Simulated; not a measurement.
# F on W(110): change of the work function, part 2 of 4

Aim: the work function of W(110) at several coverages of F (hollow site), and the dipole that each adsorbate carries.

Plane-wave DFT, PBE, built-in PAW.

So far, work function, upper face (eV): step 2 (the clean slab) 4.84.

## Step 3: The covered slab, k-mesh 4×4×1, coverage 0.111 ML

System of this step: W36F (F/W(110)). The cell holds 37 atoms: 36 W and 1 F. Its edges and angles: a = 8.210 Å, b = 8.210 Å, c = 26.366 Å, α = 90.0°, β = 90.0°, γ = 70.5°. Vacuum lies along c.

The clean slab as it ended is repeated in the plane and the adsorbate is set on one face; the cell's size fixes the coverage, and the k-mesh shrinks with it to keep the sampling density about even. Adsorbate and upper layers relax, since the dipole depends on the height.

File input.yaml:

```yaml
crystal:
  lattice:
    - [6.7033722855, -4.74, 0.0]
    - [6.7033722855, 4.74, 0.0]
    - [0.0, 0.0, 26.3661483639]
  atoms:
    - { symbol: W, position: [0.0, 0.0, 0.3413467859] }
    - { symbol: W, position: [0.1666666667, 0.1666666667, 0.4260939927] }
    - { symbol: W, position: [0.0, 0.0, 0.5122778082] }
    - { symbol: W, position: [0.1666666667, 0.1666666667, 0.5954211197] }
    - { symbol: W, position: [0.0, 0.3333333333, 0.3413467859] }
    - { symbol: W, position: [0.1666666667, 0.5, 0.4260939927] }
    - { symbol: W, position: [0.0, 0.3333333333, 0.5122778082] }
    - { symbol: W, position: [0.1666666667, 0.5, 0.5954211197] }
    - { symbol: W, position: [0.0, 0.6666666667, 0.3413467859] }
    - { symbol: W, position: [0.1666666667, 0.8333333333, 0.4260939927] }
    - { symbol: W, position: [0.0, 0.6666666667, 0.5122778082] }
    - { symbol: W, position: [0.1666666667, 0.8333333333, 0.5954211197] }
    - { symbol: W, position: [0.3333333333, 0.0, 0.3413467859] }
    - { symbol: W, position: [0.5, 0.1666666667, 0.4260939927] }
    - { symbol: W, position: [0.3333333333, 0.0, 0.5122778082] }
    - { symbol: W, position: [0.5, 0.1666666667, 0.5954211197] }
    - { symbol: W, position: [0.3333333333, 0.3333333333, 0.3413467859] }
    - { symbol: W, position: [0.5, 0.5, 0.4260939927] }
    - { symbol: W, position: [0.3333333333, 0.3333333333, 0.5122778082] }
    - { symbol: W, position: [0.5, 0.5, 0.5954211197] }
    - { symbol: W, position: [0.3333333333, 0.6666666667, 0.3413467859] }
    - { symbol: W, position: [0.5, 0.8333333333, 0.4260939927] }
    - { symbol: W, position: [0.3333333333, 0.6666666667, 0.5122778082] }
    - { symbol: W, position: [0.5, 0.8333333333, 0.5954211197] }
    - { symbol: W, position: [0.6666666667, 0.0, 0.3413467859] }
    - { symbol: W, position: [0.8333333333, 0.1666666667, 0.4260939927] }
    - { symbol: W, position: [0.6666666667, 0.0, 0.5122778082] }
    - { symbol: W, position: [0.8333333333, 0.1666666667, 0.5954211197] }
    - { symbol: W, position: [0.6666666667, 0.3333333333, 0.3413467859] }
    - { symbol: W, position: [0.8333333333, 0.5, 0.4260939927] }
    - { symbol: W, position: [0.6666666667, 0.3333333333, 0.5122778082] }
    - { symbol: W, position: [0.8333333333, 0.5, 0.5954211197] }
    - { symbol: W, position: [0.6666666667, 0.6666666667, 0.3413467859] }
    - { symbol: W, position: [0.8333333333, 0.8333333333, 0.4260939927] }
    - { symbol: W, position: [0.6666666667, 0.6666666667, 0.5122778082] }
    - { symbol: W, position: [0.8333333333, 0.8333333333, 0.5954211197] }
    - { symbol: F, position: [0.28, 0.28, 0.6586532141] }
kpoints:
  mp_grid: { grid: [4, 4, 1] }
hamiltonian:
  xc: pbe
scf:
  occupations: { method: fermi_dirac, width: 0.1 }
  convergence: { dr2_threshold: 1.0e-08 }
efield:
  axis: 3
  dipole_correction: true
  ramp_position: 0.97
  ramp_width: 0.06
relax:
  f_tol: 0.02
  max_steps: 60
  constraints:
    - { sites: [0, 1, 4, 5, 8, 9, 12, 13, 16, 17, 20, 21, 24, 25, 28, 29, 32, 33] }
output:
  write_potential: true
  write_density: true
  volumetric_format: npy
```

Started as:

```sh
dft run input.yaml --threads 4 --pin off --max-ram 16384MiB --backend cpu --events-out ev --progress --plain --runs-dir out
```

Numbers of over 12 decimals in the logs are rounded to 6 here.

Output:

```text
[...]
Crystal: 37 atoms, lattice volume = 1675.515 Å³
Basis set: ecut = 420 eV, 32809 PW (Γ), exchange–correlation on 120×120×360 points (8 copies of the dense FFT grid, shifted against one another)
Bands: 307, of which v1, the nominal top of the filled ones, is band 256 counted from 1 (255 counted from 0)
Symmetry: 2 space group operations
[...]
k-points: 7 of 16 (time reversal used)
[...]
SCF iter   1: F=—  HF=-374638.098251 eV  |F-HF|=—  |Δ(HF+E_count)|=         —  Δρ=9.26e-3  dr2=1.71e1  ethr=1.77e-3  p=-0.013 e·Å  D=-1.36e-3 V/Å  ΔV_dip=0.04 eV  dr2_dipole=4.33e-2  V_vac-E_F(+/−)=5.09/5.05 eV  ⟨swp⟩=11.7  Hψ=11301  notcnv=0
[...]
SCF iter  11: F=-374637.322817 eV  HF=-374637.322817 eV  |F-HF|=5.12e-9  |Δ(HF+E_count)|=   9.31e-9  Δρ=1.75e-7  dr2=1.23e-9  ethr=1.96e-12  p=-0.007 e·Å  D=-7.45e-4 V/Å  ΔV_dip=0.02 eV  dr2_dipole=1.94e-13  V_vac-E_F(+/−)=4.92/4.90 eV  ⟨swp⟩=10.7  Hψ=14013  notcnv=0
SCF 1 converged in 11 iterations: F = -374637.322817 eV  dr2 = 1.23e-9
[...]
relax step   1: F+E_penalty+E_count = -374637.32281720 eV  Δ(F+E_penalty+E_count) = +0.000e0 eV  max|allowed force component| = 7.467e-1 eV/Å  Δτ_max = 0.0000 Å  (11 SCF iters, accepted)
[...]
SCF iter  10: F=-374637.286411 eV  HF=-374637.286411 eV  |F-HF|=1.62e-8  |Δ(HF+E_count)|=   2.48e-8  Δρ=3.14e-7  dr2=3.35e-9  ethr=1.96e-12  p=0.017 e·Å  D=1.84e-3 V/Å  ΔV_dip=-0.05 eV  dr2_dipole=1.47e-11  V_vac-E_F(+/−)=4.85/4.90 eV  ⟨swp⟩=11.6  Hψ=15617  notcnv=0
SCF 2 converged in 10 iterations: F = -374637.286411 eV  dr2 = 3.35e-9
[...]
relax step   2: F+E_penalty+E_count = -374637.28641136 eV  Δ(F+E_penalty+E_count) = +3.641e-2 eV  max|allowed force component| = 9.374e-1 eV/Å  Δτ_max = 0.1421 Å  (10 SCF iters, rejected (line search))
SCF iter   1: F=—  HF=-374637.465179 eV  |F-HF|=—  |Δ(HF+E_count)|=         —  Δρ=3.82e-3  dr2=5.79e-1  ethr=1.08e-3  p=0.017 e·Å  D=1.84e-3 V/Å  ΔV_dip=-0.05 eV  dr2_dipole=4.51e-2  V_vac-E_F(+/−)=4.85/4.90 eV  ⟨swp⟩=5.4  Hψ=4429  notcnv=0
[...]
SCF iter  10: F=-374637.417613 eV  HF=-374637.417613 eV  |F-HF|=1.07e-8  |Δ(HF+E_count)|=   5.73e-8  Δρ=3.32e-7  dr2=4.95e-9  ethr=1.96e-12  p=0.010 e·Å  D=1.13e-3 V/Å  ΔV_dip=-0.03 eV  dr2_dipole=1.17e-11  V_vac-E_F(+/−)=4.87/4.90 eV  ⟨swp⟩=10.0  Hψ=16720  notcnv=0
SCF 3 converged in 10 iterations: F = -374637.417613 eV  dr2 = 4.95e-9
relax step   3: F+E_penalty+E_count = -374637.41761304 eV  Δ(F+E_penalty+E_count) = -9.480e-2 eV  max|allowed force component| = 3.102e-1 eV/Å  Δτ_max = 0.0693 Å  (10 SCF iters, accepted)
[...]
relax step   4: F+E_penalty+E_count = -374637.43876161 eV  Δ(F+E_penalty+E_count) = -2.115e-2 eV  max|allowed force component| = 8.124e-2 eV/Å  Δτ_max = 0.0811 Å  (9 SCF iters, accepted)
[...]
relax step   5: F+E_penalty+E_count = -374637.44057337 eV  Δ(F+E_penalty+E_count) = -1.812e-3 eV  max|allowed force component| = 4.255e-2 eV/Å  Δτ_max = 0.0147 Å  (7 SCF iters, accepted)
[...]
relax step   6: F+E_penalty+E_count = -374637.44110678 eV  Δ(F+E_penalty+E_count) = -5.334e-4 eV  max|allowed force component| = 2.073e-2 eV/Å  Δτ_max = 0.0180 Å  (7 SCF iters, accepted)
SCF iter   1: F=—  HF=-374637.439832 eV  |F-HF|=—  |Δ(HF+E_count)|=         —  Δρ=5.37e-5  dr2=5.54e-5  ethr=7.34e-8  p=0.015 e·Å  D=1.63e-3 V/Å  ΔV_dip=-0.04 eV  dr2_dipole=4.73e-8  V_vac-E_F(+/−)=4.86/4.90 eV  ⟨swp⟩=3.0  Hψ=4156  notcnv=0
[...]
SCF iter   5: F=-374637.441146 eV  HF=-374637.441146 eV  |F-HF|=2.44e-8  |Δ(HF+E_count)|=   8.38e-8  Δρ=4.44e-7  dr2=5.44e-9  ethr=1.96e-12  p=0.015 e·Å  D=1.62e-3 V/Å  ΔV_dip=-0.04 eV  dr2_dipole=1.81e-10  V_vac-E_F(+/−)=4.86/4.90 eV  ⟨swp⟩=12.0  Hψ=16803  notcnv=0
SCF 7 converged in 5 iterations: F = -374637.441146 eV  dr2 = 5.44e-9
relax step   7: F+E_penalty+E_count = -374637.44114617 eV  Δ(F+E_penalty+E_count) = -3.939e-5 eV  max|allowed force component| = 1.542e-3 eV/Å  Δτ_max = 0.0023 Å  (5 SCF iters, accepted)
NSCF: frozen V_eff on 7 k-points
[...]
SCF converged after 5 iterations
Free energy (F): -374637.441146 eV
[...]
Internal energy: -374636.580945 eV  (E = F + TS)
E sigma→0 (E₀):  -374637.011045 eV
Entropy (-TS):   -0.860202 eV (-23.249 meV/atom)
Fermi energy:    4.621537 eV
Dipole field:    D = 0.001615 V/Å  (p = 0.014957 e·Å, saw-weighted, corrected)
Work function:   Φ+ = 4.8583 eV   Φ− = 4.9009 eV
[...]
--- Forces (eV/Å), atoms counted from 1 ---
  atom   1  W      0.01944787     0.00000000     0.38018326
  atom   2  W      0.06454977     0.00000000    -0.30061669
  atom   3  W      0.00029232     0.00000000     0.00039835
  atom   4  W      0.00104681     0.00000000     0.00055241
  atom   5  W      0.01290399    -0.01348829     0.34687577
  atom   6  W      0.00389097    -0.02162093    -0.29999345
  atom   7  W      0.00064168     0.00101291    -0.00071623
  atom   8  W     -0.00060862     0.00068634    -0.00023046
  atom   9  W     -0.01897412    -0.01138819     0.35403756
  atom  10  W      0.00001018     0.01484249    -0.38717050
  atom  11  W     -0.00043767     0.00023542     0.00022250
  atom  12  W     -0.00016201    -0.00154233     0.00007947
  atom  13  W      0.01290399     0.01348829     0.34687577
  atom  14  W      0.00389097     0.02162093    -0.29999345
  atom  15  W      0.00064168    -0.00101291    -0.00071623
  atom  16  W     -0.00060862    -0.00068634    -0.00023046
  atom  17  W     -0.02539944     0.00000000     0.33217974
  atom  18  W     -0.01414237     0.00000000    -0.33435124
  atom  19  W     -0.00067858     0.00000000     0.00000725
  atom  20  W     -0.00088839     0.00000000    -0.00052457
  atom  21  W     -0.01781753    -0.01035221     0.35137792
  atom  22  W      0.01264501    -0.02890978    -0.38863145
  atom  23  W      0.00080233     0.00073565     0.00028148
  atom  24  W      0.00006810    -0.00053238     0.00031460
  atom  25  W     -0.01897412     0.01138819     0.35403756
  atom  26  W      0.00001018    -0.01484249    -0.38717050
  atom  27  W     -0.00043767    -0.00023542     0.00022250
  atom  28  W     -0.00016201     0.00154233     0.00007947
  atom  29  W     -0.01781753     0.01035221     0.35137792
  atom  30  W      0.01264501     0.02890978    -0.38863145
  atom  31  W      0.00080233    -0.00073565     0.00028148
  atom  32  W      0.00006810     0.00053238     0.00031460
  atom  33  W      0.02952209     0.00000000     0.36143064
  atom  34  W     -0.05931981     0.00000000    -0.39226875
  atom  35  W      0.00031318     0.00000000    -0.00036670
  atom  36  W     -0.00082254     0.00000000    -0.00068339
  atom  37  F      0.00016364     0.00000000     0.00119670
  max |Σ_I F_I| component: 3.14e-5 eV/Å
--- Band table (eV; the first three rows and the last of 7) ---
  k-point 0: bands = [... 252 lower, 4.3260, 4.3995, 4.4162, 4.4750, 5.0470, 5.1387, 5.1643, 5.3961, ... 47 higher]
  k-point 1: bands = [... 252 lower, 4.5885, 4.6513, 4.6655, 4.7007, 4.7514, 4.7907, 4.8863, 4.9730, ... 47 higher]
  k-point 2: bands = [... 252 lower, 4.6314, 4.6338, 4.6699, 4.7122, 4.7322, 4.7894, 4.8835, 4.9485, ... 47 higher]
  k-point 6: bands = [... 252 lower, 4.1127, 4.1875, 4.3256, 4.4035, 4.4520, 4.4542, 4.5524, 4.6902, ... 47 higher]
--- Relaxed structure (7 steps of the walk, 6 accepted, 0 SCFs on fresh bases) ---
  F+E_penalty+E_count = -374637.44114617 eV   max|allowed force component| = 1.542e-3 eV/Å
  atoms:
    - { symbol: W, position: [0.0, 0.0, 0.3413467859] }
    - { symbol: W, position: [0.1666666667, 0.1666666667, 0.4260939927] }
    - { symbol: W, position: [0.000286721, 0.000286721, 0.511885] }
    - { symbol: W, position: [0.163477, 0.163477, 0.596175] }
    - { symbol: W, position: [-2.7755575615628914e-17, 0.333333, 0.3413467859] }
    - { symbol: W, position: [0.166667, 0.5, 0.4260939927] }
    - { symbol: W, position: [0.00079519, 0.333310, 0.512494] }
    - { symbol: W, position: [0.167732, 0.504541, 0.596042] }
    - { symbol: W, position: [0.0, 0.6666666667, 0.3413467859] }
    - { symbol: W, position: [0.166667, 0.8333333333, 0.4260939927] }
    - { symbol: W, position: [0.00034204, 0.667166, 0.512287] }
    - { symbol: W, position: [0.168500, 0.834131, 0.595017] }
    - { symbol: W, position: [0.333333, -2.7755575615628914e-17, 0.3413467859] }
    - { symbol: W, position: [0.5, 0.166667, 0.4260939927] }
    - { symbol: W, position: [0.333310, 0.00079519, 0.512494] }
    - { symbol: W, position: [0.504541, 0.167732, 0.596042] }
    - { symbol: W, position: [0.3333333333, 0.3333333333, 0.3413467859] }
    - { symbol: W, position: [0.5, 0.5, 0.4260939927] }
    - { symbol: W, position: [0.333466, 0.333466, 0.512754] }
    - { symbol: W, position: [0.502636, 0.502636, 0.594895] }
    - { symbol: W, position: [0.333333, 0.6666666667, 0.3413467859] }
    - { symbol: W, position: [0.500000, 0.833333, 0.4260939927] }
    - { symbol: W, position: [0.333034, 0.666937, 0.511963] }
    - { symbol: W, position: [0.501632, 0.832360, 0.594827] }
    - { symbol: W, position: [0.6666666667, 0.0, 0.3413467859] }
    - { symbol: W, position: [0.8333333333, 0.166667, 0.4260939927] }
    - { symbol: W, position: [0.667166, 0.00034204, 0.512287] }
    - { symbol: W, position: [0.834131, 0.168500, 0.595017] }
    - { symbol: W, position: [0.6666666667, 0.333333, 0.3413467859] }
    - { symbol: W, position: [0.833333, 0.500000, 0.4260939927] }
    - { symbol: W, position: [0.666937, 0.333034, 0.511963] }
    - { symbol: W, position: [0.832360, 0.501632, 0.594827] }
    - { symbol: W, position: [0.6666666667, 0.6666666667, 0.3413467859] }
    - { symbol: W, position: [0.8333333333, 0.8333333333, 0.4260939927] }
    - { symbol: W, position: [0.666935, 0.666935, 0.512108] }
    - { symbol: W, position: [0.834133, 0.834133, 0.595068] }
    - { symbol: F, position: [0.270448, 0.270448, 0.655275] }
```

The job ended after 22 min (4 threads of Arm Neoverse V1, shared host; peak memory 9.3 GiB).

This run has no spin polarisation although its electron count is odd.

Relaxation path:

| step | energy less that of the first step (eV) | largest force component (eV/Å) |
| --- | --- | --- |
| 1 | 0.0000 | 0.7467 |
| 2 | 0.0364 | 0.9374 |
| 3 | -0.0948 | 0.3102 |
| 4 | -0.1159 | 0.0812 |
| 5 | -0.1178 | 0.0425 |
| 6 | -0.1183 | 0.0207 |
| 7 | -0.1183 | 0.0015 |

Relaxation step 2 was tried and not accepted.

Forces are held to the 2 operations that the run works with; a distortion that breaks them can't arise in this run.

The atoms that moved most (Å):

| atom | dx | dy | dz | length |
| --- | --- | --- | --- | --- |
| F37 | -0.128 | 0.000 | -0.089 | 0.156 |
| W4 | -0.043 | 0.000 | 0.020 | 0.047 |
| W8 | 0.038 | 0.016 | 0.016 | 0.044 |
| W16 | 0.038 | -0.016 | 0.016 | 0.044 |
| W20 | 0.035 | 0.000 | -0.014 | 0.038 |
| W28 | 0.018 | 0.005 | -0.011 | 0.021 |
| W12 | 0.018 | -0.005 | -0.011 | 0.021 |
| W32 | 0.004 | 0.012 | -0.016 | 0.020 |

Final coordinates:

```
W F
1.0
     6.70337   -4.74000    0.00000
     6.70337    4.74000    0.00000
     0.00000    0.00000   26.36615
W F
36 1
Direct
  0.00000 0.00000 0.34135
  0.16667 0.16667 0.42609
  0.00029 0.00029 0.51188
  0.16348 0.16348 0.59617
  0.00000 0.33333 0.34135
  0.16667 0.50000 0.42609
  0.00080 0.33331 0.51249
  0.16773 0.50454 0.59604
  0.00000 0.66667 0.34135
  0.16667 0.83333 0.42609
  0.00034 0.66717 0.51229
  0.16850 0.83413 0.59502
  0.33333 0.00000 0.34135
  0.50000 0.16667 0.42609
  0.33331 0.00080 0.51249
  0.50454 0.16773 0.59604
  0.33333 0.33333 0.34135
  0.50000 0.50000 0.42609
  0.33347 0.33347 0.51275
  0.50264 0.50264 0.59490
  0.33333 0.66667 0.34135
  0.50000 0.83333 0.42609
  0.33303 0.66694 0.51196
  0.50163 0.83236 0.59483
  0.66667 0.00000 0.34135
  0.83333 0.16667 0.42609
  0.66717 0.00034 0.51229
  0.83413 0.16850 0.59502
  0.66667 0.33333 0.34135
  0.83333 0.50000 0.42609
  0.66694 0.33303 0.51196
  0.83236 0.50163 0.59483
  0.66667 0.66667 0.34135
  0.83333 0.83333 0.42609
  0.66694 0.66694 0.51211
  0.83413 0.83413 0.59507
  0.27045 0.27045 0.65528
```

Numbers from this step:

| Property | Result |
| --- | --- |
| energy at zero smearing | -374637.0110 eV |
| work function, upper face | 4.858 eV |
| work function, lower face | 4.901 eV |
| dipole along the normal | 0.01496 e·Å |
| step between the vacuum levels | -0.04259 eV |

Running mean over 2.234 Å of the planar mean; the ramp of the sawtooth is left out. Electron's electrostatic potential energy less the Fermi level against z:

z (Å), electron's electrostatic potential energy less the Fermi level (eV) and a bar from the least value:
```
      3.5        4.9 ##############################
      4.0        4.9 ##############################
      4.5        4.9 ##############################
      5.0        4.9 ##############################
      5.5        4.9 ##############################
      6.0        4.8 ##############################
      6.5        4.4 #############################
      7.0        3.3 ###########################
      7.5       -0.1 ######################
      8.0       -5.8 ############
      8.5      -10.5 ####
      9.0      -12.2 ##
      9.5      -12.5 #
     10.0      -12.6 #
     10.5      -12.7 #
     11.0      -12.7 #
     11.5      -12.7 #
     12.0      -12.5 #
     12.5      -12.4 #
     13.0      -12.6 #
     13.5      -12.8 #
     14.0      -13.0 
     14.5      -13.1 
     15.0      -12.9 
     15.5      -12.6 #
     16.0      -11.7 ##
     16.5       -8.4 ########
     17.0       -2.7 #################
     17.5        1.8 #########################
     18.0        3.7 ############################
     18.5        4.5 #############################
     19.0        4.8 ##############################
     19.5        4.8 ##############################
     20.0        4.9 ##############################
     20.5        4.9 ##############################
     21.0        4.9 ##############################
     21.5        4.9 ##############################
     22.0        4.9 ##############################
     22.5        4.9 ##############################
     23.0        4.9 ##############################
```

The relaxation took 7 steps and lowered the energy by 0.12 eV; the largest force on the free atoms ends at 0.0015 eV/Å.

The covered face has 4.86 eV, +0.01 eV against the clean one; the bare back face has moved by +0.00 eV, a measure of how thin the slab is.

[end of part 2 of 4]

[Logs are printed without paths, hosts, clocks, repeated set-up lines and the standing remarks that a program may print on its own settings, such as how far it seeks lower states.]

[Hosts, paths, dates, database ids (printed as entryN), source tags and the programs' standing remarks are cut or masked in the printed files.]

[Maps of the electrostatic potential energy from the program leave out the sawtooth potential of an applied field or a dipole correction, so their vacuum need not be flat; planar profiles and work functions include it.]
